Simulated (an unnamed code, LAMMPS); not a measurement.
# Glassy 81SiO2-7Na2O-7CaO-4ZnO (mol %) (78 atoms): a short ab initio trajectory, part 2 of 2

Aim: follow glassy 81SiO2-7Na2O-7CaO-4ZnO (mol %) (78 atoms) for a short time with forces from DFT, then look at structure and electrons in the last frame.

unnamed code; Kohn-Sham DFT, PBE, PAW (set soft_2), plane waves.

The cell: 22 Si, 4 Na, 2 Ca, 1 Zn and 49 O. The quench rate of 30 K/ps is orders of magnitude faster than experiment. The starting topology of bonds comes from the classical model. The Brillouin zone is sampled at Γ only, in a cell whose shortest periodic width is 10 Å.

So far. Step 3 (Single point at the start): The r.m.s. force component of 1.4 eV/Å and the pressure of 7.4 GPa set the starting point.

### 4. Dynamics at 900 K

A Langevin thermostat couples each atom to a heat bath, at the price of damped dynamics. The time step is 1.0 fs.

File input.yaml:

```yaml
crystal:
  lattice:
    - [10.23675, 0.0, 0.0]
    - [0.0, 10.23675, 0.0]
    - [0.0, 0.0, 10.23675]
  atoms:
    [... the 78 atom lines of step 3 ...]
kpoints:
  mp_grid: { grid: [1, 1, 1] }
hamiltonian:
  xc: pbe
scf:
  occupations: { method: fermi_dirac, width: 0.078 }
output:
  forces: true
  stress: true
md:
  timestep: 1.0
  n_steps: 510
  ensemble: nvt_langevin
  temperature: 900
  initial_velocities: maxwell_boltzmann
  seed: 1272
```

On the command line:

```bash
dft run input.yaml --threads 4 --pin off --max-ram 8192MiB --backend cpu --events-out ev --progress --plain --runs-dir out
```

Numbers of over 12 decimals in the logs are rounded to 6 here.

The log of the run:

```text
Warning: md: disabling space-group detection — thermal motion breaks the input geometry's symmetry, so no spatial operation reduces the k-mesh or symmetrises the density; time reversal is kept, so that k and −k are solved as one point where they differ and the mesh holds both, and exact exchange and, on two spinor components, a DFT+U term hold to it where the run has them: [...]
Warning: output.stress: scf.convergence.dr2_threshold = 7.8e-8 eV (the default of an md: trajectory) is looser than the 7.8e-9 eV advised for a printed stress (1e-10 eV for each atom of the cell: 78). What an SCF threshold leaves in a stress goes as its square root, and in the free energy as the threshold itself, and one threshold admits the most on a small cell: [...]
Engine: dft, aarch64-unknown-linux-gnu
Pseudopotentials: kind: paw
Pseudopotential: Si, paw, valence charge 4, recommended cutoff 420 eV (normal), Si.paw
Pseudopotential: Na, paw, valence charge 9, recommended cutoff 420 eV (normal), Na.paw
Pseudopotential: Ca, paw, valence charge 10, recommended cutoff 420 eV (normal), Ca.paw
Pseudopotential: Zn, paw, valence charge 12, recommended cutoff 420 eV (normal), Zn.paw
Pseudopotential: O, paw, valence charge 6, recommended cutoff 420 eV (normal), O.paw
[... 5 lines on functional and potentials left out ...]
Crystal: 78 atoms, lattice volume = 1072.720 Å³
Basis set: ecut = 420 eV, 20863 PW (Γ), exchange–correlation on 144×144×144 points (8 copies of the dense FFT grid, shifted against one another)
Bands: 303, of which v1, the nominal top of the filled ones, is band 225 counted from 1 (224 counted from 0)
Symmetry: 1 space group operations
k-points: 1
[... 11 lines on functional and potentials left out ...]
Initial density: superposition of atomic densities (neutral atoms: chi_scale 0, normalization atom), corrected by the library's trained network
Initial wavefunctions: pseudopotential atomic-orbital guess
Functional: x = pbe(κ = 0.804, μ = 0.219515), c = pbe(β = 0.066725)
SCF iter   1: F=—  HF=-54768.878953 eV  |F-HF|=—  |Δ(HF+E_count)|=         —  Δρ=1.94e-3  dr2=4.75e-2  ethr=1.77e-3  ⟨swp⟩=7.0  Hψ=1576  notcnv=0  defer=52
preconditioner: auto → Resta (q_TF=auto, 2.361 Å⁻¹)  ε∞=3.0  [insulator: Δε(μ)=3.751 eV  Ē_g=16.826 eV  σ=0.078 eV  W_gap=1.00  n_scr=250 (ndim 8)  ℏωp=23.7 eV  f_vac=0.179  D(μ)=0.00/eV (n_scr^D=0)  ε∞_Penn≈3.0]
SCF iter   2: F=—  HF=-54768.882750 eV  |F-HF|=—  |Δ(HF+E_count)|=   3.80e-3  Δρ=9.91e-4  dr2=1.08e-2  ethr=1.05e-5  ⟨swp⟩=2.0  Hψ=507  notcnv=0  defer=62
SCF iter   3: F=—  HF=-54768.885628 eV  |F-HF|=—  |Δ(HF+E_count)|=   2.88e-3  Δρ=4.27e-4  dr2=2.64e-3  ethr=2.41e-6  ⟨swp⟩=2.0  Hψ=399  notcnv=0  defer=62
[...]
md step    14: t =    14.00 fs  T =   923.9 K  F+E_penalty+E_count = -54768.74985246 eV  E_kin = 9.314576 eV  P_inst = 3.2419 GPa  (6 SCF iters)
md step    19: t =    19.00 fs  T =   826.4 K  F+E_penalty+E_count = -54767.92595211 eV  E_kin = 8.331555 eV  P_inst = 1.5132 GPa  (6 SCF iters)
md step    24: t =    24.00 fs  T =   793.6 K  F+E_penalty+E_count = -54767.74119984 eV  E_kin = 8.001432 eV  P_inst = 0.0636 GPa  (6 SCF iters)
md step    29: t =    29.00 fs  T =   725.1 K  F+E_penalty+E_count = -54767.24779132 eV  E_kin = 7.311106 eV  P_inst = -0.8651 GPa  (6 SCF iters)
[...]
md step   489: t =   489.00 fs  T =   885.8 K  F+E_penalty+E_count = -54765.32959730 eV  E_kin = 8.930736 eV  P_inst = 3.1942 GPa  (7 SCF iters)
md step   494: t =   494.00 fs  T =   863.5 K  F+E_penalty+E_count = -54764.40219794 eV  E_kin = 8.706263 eV  P_inst = 4.1966 GPa  (7 SCF iters)
md step   499: t =   499.00 fs  T =   925.5 K  F+E_penalty+E_count = -54764.95636245 eV  E_kin = 9.331650 eV  P_inst = 4.3565 GPa  (7 SCF iters)
md step   504: t =   504.00 fs  T =  1031.3 K  F+E_penalty+E_count = -54765.95978023 eV  E_kin = 10.397875 eV  P_inst = 3.9384 GPa  (7 SCF iters)
[...]
Step cancelled. What follows is not a result of the run: it is the report of the last solve that finished, which converged after 7 SCF iterations.
Free energy (F): -54765.959780 eV
Harris-Foulkes:  -54765.959780 eV  (|F-HF|=2.76e-10)
Internal energy: -54765.959780 eV  (E = F + TS)
E sigma→0 (E₀):  -54765.959780 eV
Fermi energy:    5.438800 eV
--- Per-component energies (eV) ---
  E_band       = -2804.393190
  E_kinetic    = 10894.511262
  E_local      = -35255.153561  (includes V_loc(G=0)·N_el)
  E_nonlocal   = 4091.198498
  E_hartree    = 13151.811544
  E_xc         = -5437.828255
  E_vxc        = -6291.261006  (∫ρ·V_xc dr)
  E_paw        = -23671.617983  (= ΣΔE_a)
  E_vpaw       = -2547.440063  (= ΣTr[D̂ρ^β])
  E_aug_tail   = 0.124032  (compensation charges beyond the density's cutoff)
  E_ewald      = -18539.005318
  E_smearing   = -0.000000  (= −TS)
  E_closure    = -0.000000  (closes the sum)
  Σ components = -54765.959780   (vs F -54765.959780, Δ=0.00e0)
--- Forces (eV/Å), atoms counted from 1 ---
  atom   1  Si    -2.13018561     0.95327869     3.88313189
  atom   2  Si    -3.05664963    -4.74448201    -0.32920434
  atom   3  Si     0.41854904     4.88433792    -0.46143338
  atom   4  Si    -1.36554558    -1.29996745    -0.18830504
  atom   5  Si    -2.98724004     1.29763202    -3.36486028
  atom   6  Si    -0.06231614     1.68580775    -5.15792940
  atom   7  Si     1.35033473     4.67096505    -2.01005153
  atom   8  Si     1.36204450     1.18182744     3.92909024
[...]
atom  13  Si    -0.08627080     2.14068924     0.24714400
  atom  14  Si     1.23322431     2.86540804     2.10045761
[...]
atom  77  O      0.43861888     1.03843633     0.41532090
  atom  78  O      3.35647743     2.04565170     0.82416364
  max |Σ_I F_I| component: 1.01e-4 eV/Å
--- Stress (GPa, compression-positive) ---
        0.443055       0.401733       2.061442
        0.401732       5.114196       0.574292
        2.061441       0.574294       3.152028
  P = ⅓ Tr σ = 2.9031 GPa (29.031 kbar)
End of that report.
Error: SIGTERM received: cancelled by the caller after 2 completed SCF iterations
```

Run time: 46 min. Hardware: 4 threads of Arm Neoverse V2, shared host; peak memory 1.5 GiB.

The run stopped at its limit before the end that the input asks for; the steps made so far are sound.

The trajectory, sampled:

```tsv
time (fs)	T (K)	potential (meV/atom)
0.0	888	0.0
34.0	705	30.1
67.0	777	36.5
101.0	973	26.6
134.0	970	29.3
168.0	847	24.2
202.0	883	32.7
235.0	861	37.0
269.0	896	30.8
302.0	908	30.0
336.0	861	35.7
370.0	965	17.1
403.0	963	20.2
437.0	917	36.3
470.0	908	38.2
504.0	1031	37.5
```

Mean square displacement from the first frame to the last: Si 0.040 Å², Na 0.50 Å², Ca 0.32 Å², Zn 0.075 Å², O 0.10 Å².

Table of mean square displacement by time lag:

```tsv
time lag (fs)	Ca (Å²)	Na (Å²)	O (Å²)	Si (Å²)	Zn (Å²)
1	5.2e-5	7.8e-5	1.3e-4	7.4e-5	2.7e-5
11	0.00583	0.00894	0.0137	0.00747	0.00294
21	0.0193	0.0302	0.0373	0.0191	0.00951
42	0.0592	0.0991	0.0856	0.0351	0.0284
53	0.0810	0.140	0.102	0.0404	0.0391
63	0.0992	0.176	0.110	0.0439	0.0488
74	0.116	0.212	0.119	0.0476	0.0586
84	0.129	0.240	0.127	0.0503	0.0666
105	0.148	0.285	0.146	0.0573	0.0792
116	0.155	0.301	0.154	0.0608	0.0828
126	0.161	0.314	0.158	0.0621	0.0840
136	0.166	0.324	0.160	0.0628	0.0839
147	0.171	0.334	0.161	0.0636	0.0824
168	0.180	0.348	0.164	0.0663	0.0756
178	0.185	0.354	0.165	0.0666	0.0706
189	0.191	0.360	0.165	0.0662	0.0646
199	0.199	0.365	0.164	0.0659	0.0595
210	0.210	0.369	0.161	0.0650	0.0547
231	0.234	0.374	0.153	0.0624	0.0489
241	0.243	0.376	0.151	0.0612	0.0479
252	0.252	0.380	0.150	0.0600	0.0478
```

Over the second half of 504 fs the temperature averages 872 K with swings of 57 K r.m.s. From first frame to last Na has the largest mean square displacement, 0.50 Å² at the end; the farthest move is 1.24 Å. The run spans 0.50 ps, too short for its means to be equilibrium values.

### 5. Local order late in the run

The g(r) is a mean over the second half; what follows it is taken at the last frame.

Bonds before and after, by the cutoffs listed below:

```tsv
pair	bonds before	bonds after	mean before (Å)	mean after (Å)	spread before (Å)	spread after (Å)
O-Si	88	88	1.610	1.639	0.049	0.065
O-Ca	14	12	2.570	2.457	0.205	0.208
O-Zn	4	4	1.991	1.989	0.080	0.043
```

Density 2.54 g/cm³, 13.75 Å³ an atom.

Mean of 14 frames. g(r), total and by pair (bins of 0.2 Å):

```tsv
r (Å)	total	O-O	O-Si	O-Na	O-Ca	O-Zn	Si-Si
1.50	1.27	0.00	3.60	0.00	0.00	0.00	0.00
1.70	3.27	0.00	9.22	0.00	0.00	0.21	0.00
1.90	0.15	0.00	0.15	0.04	0.00	6.10	0.00
2.10	0.15	0.01	0.00	1.17	0.96	2.76	0.00
2.30	0.28	0.13	0.00	1.95	3.05	0.00	0.00
2.50	1.05	2.05	0.01	2.01	3.17	0.00	0.00
2.70	1.60	3.61	0.01	1.34	1.17	0.34	0.16
2.90	0.83	1.23	0.07	1.25	0.38	1.04	1.56
3.10	0.81	0.56	0.24	0.77	0.23	0.70	4.02
3.30	0.73	0.60	0.54	0.73	0.43	0.64	1.37
3.50	0.83	0.67	1.04	0.63	0.82	0.10	0.11
3.70	0.94	0.73	1.31	0.68	1.41	0.91	0.06
3.90	1.15	0.86	1.69	0.95	1.23	0.98	0.31
4.10	1.29	0.82	2.13	1.12	0.96	1.41	0.53
4.30	1.19	0.83	1.63	1.45	1.23	1.75	1.01
4.50	0.99	0.96	0.87	1.33	1.00	1.32	1.52
4.70	0.98	1.14	0.72	1.38	0.75	0.96	1.12
4.90	1.07	1.40	0.69	1.06	1.21	0.78	1.27
```

Bonds by pair of elements; cutoffs follow the first minimum of g(r), held within bounds set by covalent radii, and pairs that aren't listed don't count as bonded:

```tsv
pair A-B	cutoff (Å)	bonds	mean length (Å)	spread (Å)	shortest (Å)	B about A	A about B
O-Si	2.16	88	1.64	0.065	1.51	1.80	4
O-Na	2.73	16	2.42	0.163	2.06	0.327	4
O-Ca	3.12	12	2.46	0.208	2.06	0.245	6
O-Zn	2.43	4	1.99	0.043	1.95	0.082	4
```

The cutoff for O-Na falls short of the minimum of g(r), so counts run low and odd coordinations can be artefacts.

How many atoms have how many bonded neighbours:

```tsv
element	mean	2	3	4	5	6	7
Ca	6	0	0	0	1	0	1
Na	4	1	0	2	0	1	0
O	2.45	28	20	1	0	0	0
Si	4	0	0	22	0	0	0
Zn	4	0	0	1	0	0	0
```

Bond angles, per cent of each kind in bins of 5°:

```tsv
angle (°)	O-Si-O	Si-O-Si	O-Ca-O	O-Na-O	Na-O-Si
55–60	0.0	0.0	9.7	0.0	0.0
60–65	0.0	0.0	6.5	14.3	0.0
65–70	0.0	0.0	3.2	7.1	0.0
70–75	0.0	0.0	3.2	0.0	0.0
75–80	0.0	0.0	6.5	7.1	0.0
80–85	0.0	0.0	6.5	0.0	12.5
85–90	0.8	0.0	0.0	3.6	12.5
90–95	1.5	0.0	3.2	3.6	8.3
95–100	6.1	0.0	6.5	7.1	12.5
100–105	22.7	0.0	3.2	10.7	8.3
105–110	23.5	0.0	16.1	3.6	8.3
110–115	22.7	2.6	6.5	7.1	8.3
115–120	15.2	2.6	6.5	3.6	8.3
120–125	6.1	5.1	3.2	7.1	0.0
125–130	1.5	10.3	0.0	7.1	16.7
130–135	0.0	10.3	3.2	7.1	0.0
135–140	0.0	12.8	3.2	0.0	0.0
140–145	0.0	5.1	0.0	0.0	4.2
145–150	0.0	20.5	0.0	3.6	0.0
150–155	0.0	12.8	6.5	3.6	0.0
155–160	0.0	10.3	0.0	0.0	0.0
160–165	0.0	0.0	0.0	0.0	0.0
165–170	0.0	2.6	3.2	0.0	0.0
170–175	0.0	2.6	3.2	0.0	0.0
175–180	0.0	2.6	0.0	3.6	0.0
```

Bond angles (no mean is given where the spread exceeds 20°):

```tsv
angle	count	mean (°)	spread (°)
O-Si-O	132	109	7.4
Si-O-Si	39	143	14.3
O-Ca-O	31	-	-
O-Na-O	28	-	-
Na-O-Si	24	105	17.1
```

Oxygen atoms by the number of network formers (Si, P, Ge, B, Al, As, Ga) bound to them:

```tsv
network formers bound to O	O atoms	per cent
0	0	0
1	10	20.4
2	39	79.6
```

Network units: each former by its oxygen neighbours and how many of them bridge to another former:

```tsv
former	O neighbours	bridging O	atoms
Si	4	2	1
Si	4	3	8
Si	4	4	13
```

Bond length by coordination (bonds to H left out):

```tsv
element	coordination	atoms	mean bond length (Å)
Ca	5	1	2.41
Ca	7	1	2.49
Na	2	1	2.07
Na	4	2	2.50
Na	6	1	2.43
O	2	28	1.65
O	3	20	2.00
O	4	1	2.04
```

Rings of the network by King's shortest-path rule, up to 12 atoms, one path for each pair of neighbours; H, halogens, alkali and alkaline-earth atoms are left out, and the last column divides by all other atoms, bonded or not:

```tsv
ring size (atoms)	rings	per network atom
8	3	0.042
10	4	0.056
12	14	0.194
```

The O-Si-O angle averages 109° with a spread of 7°. Counting bonds to Si alone, not to Zn, 80 % of the oxygens join two of these atoms and 20 % one. The commonest Si unit has 4 oxygens, 4 of them shared with other formers (13 of 22 atoms). Rings of 12 atoms are the most common (67 % of those counted); sizes run from 8 to 12, where the search stops.

### 6. Outcome

```
mean temperature, second half  : 872.3 K
temperature swing, second half : 57.28 K
mean pressure, second half     : 2.402 GPa
wall time of the 2 DFT runs    : 46 min
```

**Reading.** Over the second half of 504 fs the temperature averages 872 K with swings of 57 K r.m.s. The run spans 0.50 ps, too short for its means to be equilibrium values. Counting bonds to Si alone, not to Zn, 80 % of the oxygens join two of these atoms and 20 % one.

**Limits.** The force components of 1.4 eV/Å r.m.s. come partly from thermal motion and partly from the difference between the classical potential and DFT. The stress is far from hydrostatic: its diagonal is 5.2, 11.0, 6.0 GPa, compression counted positive. The pressure of 7.4 GPa is that of one thermal frame at a volume set beforehand, without the kinetic term.

[Logs are printed without paths, hosts, clocks, repeated set-up lines and the standing remarks that a program may print on its own settings, such as how far it seeks lower states.]

[Hosts, paths, dates, database ids (printed as entryN), source tags and the programs' standing remarks are cut or masked in the printed files.]
